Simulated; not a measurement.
# CO on Li(100): change of the work function, part 4 of 6

How does CO on the bridge site change the work function of Li(100) as the layer fills?

Plane-wave DFT, r2SCAN, built-in PAW (the session's first sound run).

So far, work function, upper face (eV): step 2 (the clean slab) 2.92; step 3 (47 atoms, coverage 0.111 ML, cell 3x3) 3.10; step 4 (22 atoms, coverage 0.25 ML, cell 2x2) 3.38.

## (5) Adsorbate added, k-mesh 5×5×1, coverage 0.5 ML

System of this step: CO/Li(100). The cell holds 24 atoms: 20 Li, 2 C and 2 O. Cell: a = 6.980 Å, b = 6.980 Å, c = 27.133 Å, α = 90.0°, β = 90.0°, γ = 90.0°. Vacuum lies along c.

Another coverage, to see how the dipoles act on each other as their distance changes.

The input, input.yaml:

```yaml
crystal:
  lattice:
    - [6.98, 0.0, 0.0]
    - [0.0, 6.98, 0.0]
    - [0.0, 0.0, 27.1329745218]
  atoms:
    - { symbol: Li, position: [0.0, 0.0, 0.3316997181] }
    - { symbol: Li, position: [0.25, 0.25, 0.3960126079] }
    - { symbol: Li, position: [0.0, 0.0, 0.4575756014] }
    - { symbol: Li, position: [0.25, 0.25, 0.5194008401] }
    - { symbol: Li, position: [0.0, 0.0, 0.586603337] }
    - { symbol: Li, position: [0.0, 0.5, 0.3316997181] }
    - { symbol: Li, position: [0.25, 0.75, 0.3960126079] }
    - { symbol: Li, position: [0.0, 0.5, 0.4575756014] }
    - { symbol: Li, position: [0.25, 0.75, 0.5194008401] }
    - { symbol: Li, position: [0.0, 0.5, 0.586603337] }
    - { symbol: Li, position: [0.5, 0.0, 0.3316997181] }
    - { symbol: Li, position: [0.75, 0.25, 0.3960126079] }
    - { symbol: Li, position: [0.5, 0.0, 0.4575756014] }
    - { symbol: Li, position: [0.75, 0.25, 0.5194008401] }
    - { symbol: Li, position: [0.5, 0.0, 0.586603337] }
    - { symbol: Li, position: [0.5, 0.5, 0.3316997181] }
    - { symbol: Li, position: [0.75, 0.75, 0.3960126079] }
    - { symbol: Li, position: [0.5, 0.5, 0.4575756014] }
    - { symbol: Li, position: [0.75, 0.75, 0.5194008401] }
    - { symbol: Li, position: [0.5, 0.5, 0.586603337] }
    - { symbol: C, position: [0.25, 0.0, 0.6255478738] }
    - { symbol: C, position: [0.75, 0.5, 0.6255478738] }
    - { symbol: O, position: [0.25, 0.0, 0.6683002819] }
    - { symbol: O, position: [0.75, 0.5, 0.6683002819] }
kpoints:
  mp_grid: { grid: [5, 5, 1] }
hamiltonian:
  xc: r2scan
scf:
  occupations: { method: fermi_dirac, width: 0.1 }
  convergence: { dr2_threshold: 1.0e-08 }
efield:
  axis: 3
  dipole_correction: true
  ramp_position: 0.97
  ramp_width: 0.06
relax:
  f_tol: 0.02
  max_steps: 60
  constraints: [{ sites: [0, 1, 5, 6, 10, 11, 15, 16] }]
output:
  bader: true
  dos: { projected: true, e_range: [-8, 4] }
  write_potential: true
  write_density: true
  volumetric_format: npy
```

Started as:

```bash
dft run input.yaml --threads 4 --pin off --max-ram 12288MiB --backend cpu --events-out ev --progress --plain --runs-dir out
```

Numbers of over 12 decimals in the logs are rounded to 6 here.

Log:

```text
[...]
Crystal: 24 atoms, lattice volume = 1321.929 Å³
Basis set: ecut = 500 eV, 33555 PW (Γ), exchange–correlation on 216×216×800 points (64 copies of the dense FFT grid, shifted against one another)
Bands: 64, of which v1, the nominal top of the filled ones, is band 40 counted from 1 (39 counted from 0)
Symmetry: 8 space group operations
[...]
20      C      0.6499     0.0037     0.6083
    21      C      0.6499     0.0037     0.6083
    22      O     -1.1563     0.0034    -1.1596
    23      O     -1.1563     0.0034    -1.1596
  maxima off the nuclei: 26, with 15.5052 electrons
[...]
charge, to which what the maxima have on the atom's side is counted
  estimated error of the sums over rays = 7.3e-4 e
[key lines of the parts left out:]
SCF converged after 2 iterations
Free energy (F): -5737.397149 eV
Fermi energy:    -1.548806 eV
Dipole field:    D = -0.028139 V/Å  (p = -0.205566 e·Å, saw-weighted, corrected)
Work function:   Φ+ = 3.6907 eV   Φ− = 2.9272 eV
```

The job ended after 10 min (4 threads of Arm Neoverse V1, shared host; peak memory 4.7 GiB; 40 min of CPU time).

Step by step:

```
step  energy less that of the first step (eV)  largest force component (eV/Å)
   1                                   0.0000                          0.5930
   2                                  -0.2314                          1.0511
   3                                  -0.4382                          0.9303
   4                                  -0.5392                          1.6788
   5                                  -0.5616                          0.4852
   6                                  -0.5903                          0.0512
   7                                  -0.5912                          0.0100
```

The run keeps the 8 symmetry operations that it works with, so distortions that break them were not tested.

The atoms that moved most (Å):

```
atom      dx     dy     dz  length
 C22   0.000  0.000  0.715   0.715
 C21   0.000  0.000  0.715   0.715
 O24   0.000  0.000  0.701   0.701
 O23   0.000  0.000  0.701   0.701
 Li5   0.261  0.000  0.070   0.270
Li10  -0.261  0.000  0.070   0.270
Li15  -0.261  0.000  0.070   0.270
Li20   0.261  0.000  0.070   0.270
```

The relaxed structure:

```xyz
24
Lattice="6.9800 0.0000 0.0000 0.0000 6.9800 0.0000 0.0000 0.0000 27.1330" Properties=species:S:1:pos:R:3
Li    0.0000    0.0000    9.0000
Li    1.7450    1.7450   10.7450
Li    0.0888    0.0000   12.4705
Li    1.7450    1.9069   14.1297
Li    0.2612    0.0000   15.9859
Li    0.0000    3.4900    9.0000
Li    1.7450    5.2350   10.7450
Li   -0.0888    3.4900   12.4705
Li    1.7450    5.0731   14.1297
Li   -0.2612    3.4900   15.9859
Li    3.4900    0.0000    9.0000
Li    5.2350    1.7450   10.7450
Li    3.4012    0.0000   12.4705
Li    5.2350    1.5831   14.1297
Li    3.2288    0.0000   15.9859
Li    3.4900    3.4900    9.0000
Li    5.2350    5.2350   10.7450
Li    3.5788    3.4900   12.4705
Li    5.2350    5.3969   14.1297
Li    3.7512    3.4900   15.9859
C     1.7450    0.0000   17.6884
C     5.2350    3.4900   17.6884
O     1.7450    0.0000   18.8340
O     5.2350    3.4900   18.8340
```

The density of states has structure finer than the step of the table below, so its rows give means over 0.25 eV, whole bins alone (the curve runs from -8 to 1.98 eV). Peaks (eV: height): -7.190: 36.0, -1.050: 19.4, 0.210: 35.1, 0.300: 42.1, 0.570: 22.5, 0.750: 23.7, 1.110: 17.4.

The density of states by energy, zero at the Fermi level; means over each step:

energy (eV), density of states (states/eV a cell) and a bar:
```
    -7.50        0.0 
    -7.25       11.4 #################
    -7.00        0.0 
    -6.75        0.0 
    -6.50        0.0 
    -6.25        0.0 
    -6.00        0.0 
    -5.75        0.0 
    -5.50        0.0 
    -5.25        0.0 
    -5.00        0.0 
    -4.75        0.0 
    -4.50        0.0 
    -4.25        0.0 
    -4.00        0.0 
    -3.75        0.0 
    -3.50        1.7 ###
    -3.25        3.1 #####
    -3.00        2.3 ###
    -2.75        2.2 ###
    -2.50        6.3 #########
    -2.25        5.1 #######
    -2.00        3.4 #####
    -1.75        6.8 ##########
    -1.50        3.5 #####
    -1.25        5.7 ########
    -1.00       11.6 #################
    -0.75        8.1 ############
    -0.50        6.3 #########
    -0.25       11.3 #################
     0.00        5.5 ########
     0.25       20.4 ##############################
     0.50       17.0 #########################
     0.75       15.5 #######################
     1.00       10.6 ################
     1.25       11.4 #################
     1.50        8.1 ############
     1.75        5.0 #######
```

The relaxation took 7 steps and lowered the energy by 0.59 eV; the largest force on the free atoms ends at 0.010 eV/Å.

The covered face has 3.69 eV, +0.78 eV against the clean one; the bare back face has moved by +0.00 eV, a measure of how thin the slab is.

## (6) The covered slab, k-mesh 9×9×1, coverage 1 ML

System of this step: CO/Li(100). The cell holds 7 atoms: 5 Li, 1 C and 1 O. Its edges and angles: a = 3.490 Å, b = 3.490 Å, c = 27.133 Å, α = 90.0°, β = 90.0°, γ = 90.0°. Vacuum lies along c.

Another coverage, to see how the dipoles act on each other as their distance changes.

input.yaml, the sections that differ from step 5:

```yaml
crystal:
  lattice:
    - [3.49, 0.0, 0.0]
    - [0.0, 3.49, 0.0]
    - [0.0, 0.0, 27.1329745218]
  atoms:
    - { symbol: Li, position: [0.0, 0.0, 0.3316997181] }
    - { symbol: Li, position: [0.5, 0.5, 0.3960126079] }
    - { symbol: Li, position: [0.0, 0.0, 0.4575756014] }
    - { symbol: Li, position: [0.5, 0.5, 0.5194008401] }
    - { symbol: Li, position: [0.0, 0.0, 0.586603337] }
    - { symbol: C, position: [0.5, 0.0, 0.6255478738] }
    - { symbol: O, position: [0.5, 0.0, 0.6683002819] }
kpoints:
  mp_grid: { grid: [9, 9, 1] }
relax:
  f_tol: 0.02
  max_steps: 60
  constraints: [{ sites: [0, 1] }]
output:
  bader: true
  write_potential: true
  write_density: true
  volumetric_format: npy
# hamiltonian, scf, efield: as in step 5
```

Log:

```text
[...]
Crystal: 7 atoms, lattice volume = 330.482 Å³
Basis set: ecut = 500 eV, 8363 PW (Γ), exchange–correlation on 108×108×800 points (64 copies of the dense FFT grid, shifted against one another)
Bands: 20, of which v1, the nominal top of the filled ones, is band 13 counted from 1 (12 counted from 0)
Symmetry: 4 space group operations
[...]
2     Li      0.8296     0.0002     0.0138
     3     Li      0.8174     0.0004    -0.0113
     4     Li      0.8561     0.0002     0.4574
     5      C      0.7252     0.0037     0.7025
     6      O     -1.1517     0.0035    -1.1517
  maxima off the nuclei: 7, with 3.7183 electrons
[...]
charge, to which what the maxima have on the atom's side is counted
  estimated error of the sums over rays = 7.0e-4 e
[key lines of the parts left out:]
SCF converged after 2 iterations
Free energy (F): -1843.674658 eV
Fermi energy:    -1.525940 eV
Dipole field:    D = -0.048744 V/Å  (p = -0.089024 e·Å, saw-weighted, corrected)
Work function:   Φ+ = 4.3866 eV   Φ− = 3.0640 eV
```

It took 2 min on 4 threads; peak memory 1.1 GiB; 7.8 min of CPU time.

Step by step:

```csv
step,energy less that of the first step (eV),largest force component (eV/Å)
1,0.0000,1.3899
2,-0.1190,0.9915
3,-0.2131,0.1317
4,-0.2364,0.0868
5,-0.2447,0.4772
6,-0.2489,0.0161
7,-0.2493,0.0145
```

The run keeps the 4 symmetry operations that it works with, so distortions that break them were not tested.

The atoms that moved most (Å):

| atom | dx | dy | dz | length |
| --- | --- | --- | --- | --- |
| C6 | 0.000 | 0.000 | 0.828 | 0.828 |
| O7 | 0.000 | 0.000 | 0.811 | 0.811 |
| Li5 | 0.000 | 0.000 | 0.279 | 0.279 |
| Li3 | 0.000 | 0.000 | 0.068 | 0.068 |
| Li4 | 0.000 | 0.000 | 0.060 | 0.060 |

Running mean over 1.745 Å of the planar mean; the ramp of the sawtooth is left out. Electron's electrostatic potential energy less the Fermi level against z:

z (Å), electron's electrostatic potential energy less the Fermi level (eV) and a bar from the least value:
```
      3.5       3.06 ########################
      4.0       3.06 ########################
      4.5       3.06 ########################
      5.0       3.06 ########################
      5.5       3.04 ########################
      6.0       3.01 ########################
      6.5       2.91 ########################
      7.0       2.68 #######################
      7.5       2.18 ####################
      8.0       1.05 ################
      8.5      -0.27 ##########
      9.0      -0.81 ########
      9.5      -0.84 #######
     10.0      -0.73 ########
     10.5      -0.63 ########
     11.0      -0.58 #########
     11.5      -0.58 #########
     12.0      -0.60 ########
     12.5      -0.67 ########
     13.0      -0.81 ########
     13.5      -0.81 ########
     14.0      -0.59 #########
     14.5      -0.33 ##########
     15.0       0.03 ###########
     15.5      -0.21 ##########
     16.0      -0.67 ########
     16.5      -0.92 #######
     17.0      -1.68 ####
     17.5      -2.00 ##
     18.0      -2.56 
     18.5      -2.40 #
     19.0      -0.27 ##########
     19.5       1.38 #################
     20.0       3.23 #########################
     20.5       4.24 #############################
     21.0       4.37 ##############################
     21.5       4.38 ##############################
     22.0       4.39 ##############################
     22.5       4.39 ##############################
     23.0       4.39 ##############################
     23.5       4.39 ##############################
     24.0       4.39 ##############################
```

The relaxation took 7 steps and lowered the energy by 0.25 eV; the largest force on the free atoms ends at 0.014 eV/Å.

The covered face has 4.39 eV, +1.47 eV against the clean one; the bare back face has moved by +0.14 eV, a measure of how thin the slab is.

## (7) Work function against coverage

This step: plane-wave DFT, r2SCAN, built-in PAW; work function against coverage.

The runs are now put side by side.

Numbers from this step:

```yaml
work_function_of_the_clean_face: 2.915 eV
largest_change_of_the_work_function: 1.471 eV
```

Table of work function of the covered face by coverage:

```
coverage (adsorbates/nm²)  work function of the covered face (eV)
                     0.00                                    2.92
                     0.91                                    3.10
                     2.05                                    3.38
                     4.11                                    3.69
                     8.21                                    4.39
```

The dipole per adsorbate comes from the change of the cell's dipole. Coverage, by row:

| coverage (1/nm²) | coverage (ML) | work function (eV) | change (eV) | dipole per adsorbate, positive end outwards (debye) | mean height of the added atoms over the highest substrate atom (Å) |
| --- | --- | --- | --- | --- | --- |
| 0.9121 | 0.1111 | 3.102 | 0.1873 | -0.586 | 2.266 |
| 2.053 | 0.25 | 3.385 | 0.4694 | -0.613 | 2.298 |
| 4.105 | 0.5 | 3.691 | 0.7755 | -0.501 | 2.275 |
| 8.21 | 1 | 4.387 | 1.471 | -0.431 | 2.177 |

## (8) The slab at 0.25 ML, atoms frozen

This step: plane-wave DFT, r2SCAN, built-in PAW.

System of this step: CO/Li(100). The cell holds 22 atoms: 20 Li, 1 C and 1 O. Its edges and angles: a = 6.980 Å, b = 6.980 Å, c = 27.133 Å, α = 90.0°, β = 90.0°, γ = 90.0°. Vacuum lies along c.

To see where the charge goes, the covered slab, the bare substrate and the adsorbate layer are each run at the same frozen positions and on the same grid.

The input, input.yaml:

```yaml
crystal:
  lattice:
    - [6.98, 0.0, 0.0]
    - [0.0, 6.98, 0.0]
    - [0.0, 0.0, 27.1329745218]
  atoms:
    - { symbol: Li, position: [0.0, 0.0, 0.3316997181] }
    - { symbol: Li, position: [0.25, 0.25, 0.3960126079] }
    - { symbol: Li, position: [-0.0008726066, 0.0, 0.4602084063] }
    - { symbol: Li, position: [0.25, 0.2614663446, 0.5171747761] }
    - { symbol: Li, position: [0.0494677122, 0.0, 0.5900325015] }
    - { symbol: Li, position: [0.0, 0.5, 0.3316997181] }
    - { symbol: Li, position: [0.25, 0.75, 0.3960126079] }
    - { symbol: Li, position: [-0.0135552131, 0.5, 0.4589509571] }
    - { symbol: Li, position: [0.25, 0.7385336554, 0.5171747761] }
    - { symbol: Li, position: [0.0123137325, 0.5, 0.5892974279] }
    - { symbol: Li, position: [0.5, 0.0, 0.3316997181] }
    - { symbol: Li, position: [0.75, 0.25, 0.3960126079] }
    - { symbol: Li, position: [0.5008726066, 0.0, 0.4602084063] }
    - { symbol: Li, position: [0.75, 0.2380735331, 0.5265229032] }
    - { symbol: Li, position: [0.4505322878, 0.0, 0.5900325015] }
    - { symbol: Li, position: [0.5, 0.5, 0.3316997181] }
    - { symbol: Li, position: [0.75, 0.75, 0.3960126079] }
    - { symbol: Li, position: [0.5135552131, 0.5, 0.4589509571] }
    - { symbol: Li, position: [0.75, 0.7619264669, 0.5265229032] }
    - { symbol: Li, position: [0.4876862675, 0.5, 0.5892974279] }
    - { symbol: C, position: [0.25, 0.0, 0.6535652674] }
    - { symbol: O, position: [0.25, 0.0, 0.6959081686] }
kpoints:
  mp_grid: { grid: [5, 5, 1] }
hamiltonian:
  xc: r2scan
scf:
  occupations: { method: fermi_dirac, width: 0.1 }
  convergence: { dr2_threshold: 1.0e-08 }
efield:
  axis: 3
  dipole_correction: true
  ramp_position: 0.97
  ramp_width: 0.06
output:
  write_potential: true
  write_density: true
  volumetric_format: npy
```

Log:

```text
[...]
Crystal: 22 atoms, lattice volume = 1321.929 Å³
Basis set: ecut = 500 eV, 33555 PW (Γ), exchange–correlation on 216×216×800 points (64 copies of the dense FFT grid, shifted against one another)
Bands: 57, of which v1, the nominal top of the filled ones, is band 35 counted from 1 (34 counted from 0)
Symmetry: 4 space group operations
[...]
k-points: 9 of 25
[...]
SCF iter   1: F=—  HF=-4918.759605 eV  |F-HF|=—  |Δ(HF+E_count)|=         —  Δρ=4.36e-3  dr2=1.35e0  dr2_τ=2.65e-1  ethr=1.77e-3  p=-0.330 e·Å  D=-4.52e-2 V/Å  ΔV_dip=1.23 eV  dr2_dipole=6.11e-1  V_vac-E_F(+/−)=3.96/2.73 eV  ⟨swp⟩=14.2  Hψ=3392  notcnv=0  defer=12
[...]
SCF iter   9: F=-4918.710384 eV  HF=-4918.710384 eV  |F-HF|=3.01e-10  |Δ(HF+E_count)|=   2.85e-8  Δρ=4.17e-7  dr2=5.35e-9  dr2_τ=1.33e-10  ethr=1.43e-11  p=-0.125 e·Å  D=-1.70e-2 V/Å  ΔV_dip=0.46 eV  dr2_dipole=6.47e-10  V_vac-E_F(+/−)=3.38/2.92 eV  ⟨swp⟩=23.8  Hψ=2167  notcnv=0
SCF 1 converged in 9 iterations: F = -4918.710384 eV  dr2 = 5.35e-9
[...]
SCF converged after 9 iterations
Free energy (F): -4918.710384 eV
[...]
Internal energy: -4918.384767 eV  (E = F + TS)
E sigma→0 (E₀):  -4918.547575 eV
Entropy (-TS):   -0.325617 eV (-14.801 meV/atom)
Fermi energy:    -1.591908 eV
Dipole field:    D = -0.017029 V/Å  (p = -0.124403 e·Å, saw-weighted, corrected)
Work function:   Φ+ = 3.3844 eV   Φ− = 2.9224 eV
[...]
--- Band table (eV; the first three rows and the last of 9) ---
  k-point 0: bands = [... 31 lower, -2.5667, -1.9717, -1.9523, -1.9282, -1.7076, -1.4331, -1.3928, -1.0745, ... 18 higher]
  k-point 1: bands = [... 31 lower, -2.4698, -1.8419, -1.7762, -1.5944, -1.5192, -1.3091, -1.2789, -1.2552, ... 18 higher]
  k-point 2: bands = [... 31 lower, -2.2036, -2.0991, -1.8064, -1.7562, -1.5218, -1.3502, -1.2412, -1.1068, ... 18 higher]
  k-point 8: bands = [... 31 lower, -2.9428, -2.4855, -2.1625, -1.8473, -1.5423, -1.3173, -0.9252, -0.7696, ... 18 higher]
```

Run time: 69 s. Hardware: 4 threads; peak memory 4.3 GiB; 4.5 min of CPU time.

This step gave:

```
energy at zero smearing        : -4918.5476 eV
work function, upper face      : 3.384 eV
work function, lower face      : 2.922 eV
dipole along the normal        : -0.1244 e·Å
step between the vacuum levels : 0.4620 eV
```

The work function of the upper face is 3.38 eV.

## (9) The substrate of the 0.25 ML cell alone

System of this step: CO/Li(100), substrate alone, atoms held. The cell holds 20 atoms: 20 Li. Cell: a = 6.980 Å, b = 6.980 Å, c = 27.133 Å, α = 90.0°, β = 90.0°, γ = 90.0°. Vacuum lies along c.

The second part, atoms unmoved.

input.yaml: that of step 8 with these lines changed.

```diff
@@ -26,4 +26,2 @@
     - { symbol: Li, position: [0.4876862675, 0.5, 0.5892974279] }
-    - { symbol: C, position: [0.25, 0.0, 0.6535652674] }
-    - { symbol: O, position: [0.25, 0.0, 0.6959081686] }
 kpoints:
```

Log:

```text
[...]
Crystal: 20 atoms, lattice volume = 1321.929 Å³
Basis set: ecut = 500 eV, 33555 PW (Γ), exchange–correlation on 216×216×800 points (64 copies of the dense FFT grid, shifted against one another)
Bands: 50, of which v1, the nominal top of the filled ones, is band 30 counted from 1 (29 counted from 0)
Symmetry: 4 space group operations
[...]
k-points: 9 of 25
[...]
SCF iter   1: F=—  HF=-4099.830977 eV  |F-HF|=—  |Δ(HF+E_count)|=         —  Δρ=1.43e-3  dr2=1.06e-1  dr2_τ=4.89e-3  ethr=1.77e-3  p=0.004 e·Å  D=5.22e-4 V/Å  ΔV_dip=-0.01 eV  dr2_dipole=9.37e-4  V_vac-E_F(+/−)=2.80/2.81 eV  ⟨swp⟩=15.2  Hψ=3189  notcnv=0  defer=4
[...]
SCF iter   8: F=-4099.852452 eV  HF=-4099.852452 eV  |F-HF|=2.43e-10  |Δ(HF+E_count)|=   1.99e-8  Δρ=1.26e-7  dr2=1.68e-9  dr2_τ=6.23e-13  ethr=1.67e-11  p=-0.001 e·Å  D=-1.91e-4 V/Å  ΔV_dip=0.01 eV  dr2_dipole=5.75e-11  V_vac-E_F(+/−)=2.96/2.95 eV  ⟨swp⟩=19.0  Hψ=1721  notcnv=0
SCF 1 converged in 8 iterations: F = -4099.852452 eV  dr2 = 1.68e-9
[...]
SCF converged after 8 iterations
Free energy (F): -4099.852452 eV
[...]
Internal energy: -4099.517946 eV  (E = F + TS)
E sigma→0 (E₀):  -4099.685199 eV
Entropy (-TS):   -0.334506 eV (-16.725 meV/atom)
Fermi energy:    -1.599916 eV
Dipole field:    D = -0.000195 V/Å  (p = -0.001422 e·Å, saw-weighted, corrected)
Work function:   Φ+ = 2.9557 eV   Φ− = 2.9504 eV
[...]
--- Band table (eV; the first three rows and the last of 9) ---
  k-point 0: bands = [... 26 lower, -2.5951, -1.9720, -1.9623, -1.8010, -1.7894, -1.6911, -1.2471, -1.2288, ... 16 higher]
  k-point 1: bands = [... 26 lower, -2.5009, -1.8494, -1.6888, -1.6161, -1.5826, -1.4974, -1.2893, -1.2732, ... 16 higher]
  k-point 2: bands = [... 26 lower, -2.2242, -2.1922, -1.8202, -1.7749, -1.5155, -1.3713, -1.2680, -0.9809, ... 16 higher]
  k-point 8: bands = [... 26 lower, -3.0146, -2.5097, -2.2611, -1.7561, -1.7360, -1.2067, -0.8507, -0.4268, ... 16 higher]
```

It took 60 s on 4 threads; peak memory 2.5 GiB; 3.9 min of CPU time.

This step gave:

- energy at zero smearing: -4099.6852 eV
- work function, upper face: 2.956 eV
- dipole along the normal: -0.001422 e·Å

The work function of the upper face is 2.96 eV.

[end of part 4 of 6]

[Logs are printed without paths, hosts, clocks, repeated set-up lines and the standing remarks that a program may print on its own settings, such as how far it seeks lower states.]

[Hosts, paths, dates, database ids (printed as entryN), source tags and the programs' standing remarks are cut or masked in the printed files.]

[Maps of the electrostatic potential energy from the program leave out the sawtooth potential of an applied field or a dipole correction, so their vacuum need not be flat; planar profiles and work functions include it.]

[The density of states shown here was stored with 400 of the rows of the run's finer table, so its peaks can read low, often by over a quarter, or be missed, and its means over a window can be off by a tenth or more.]
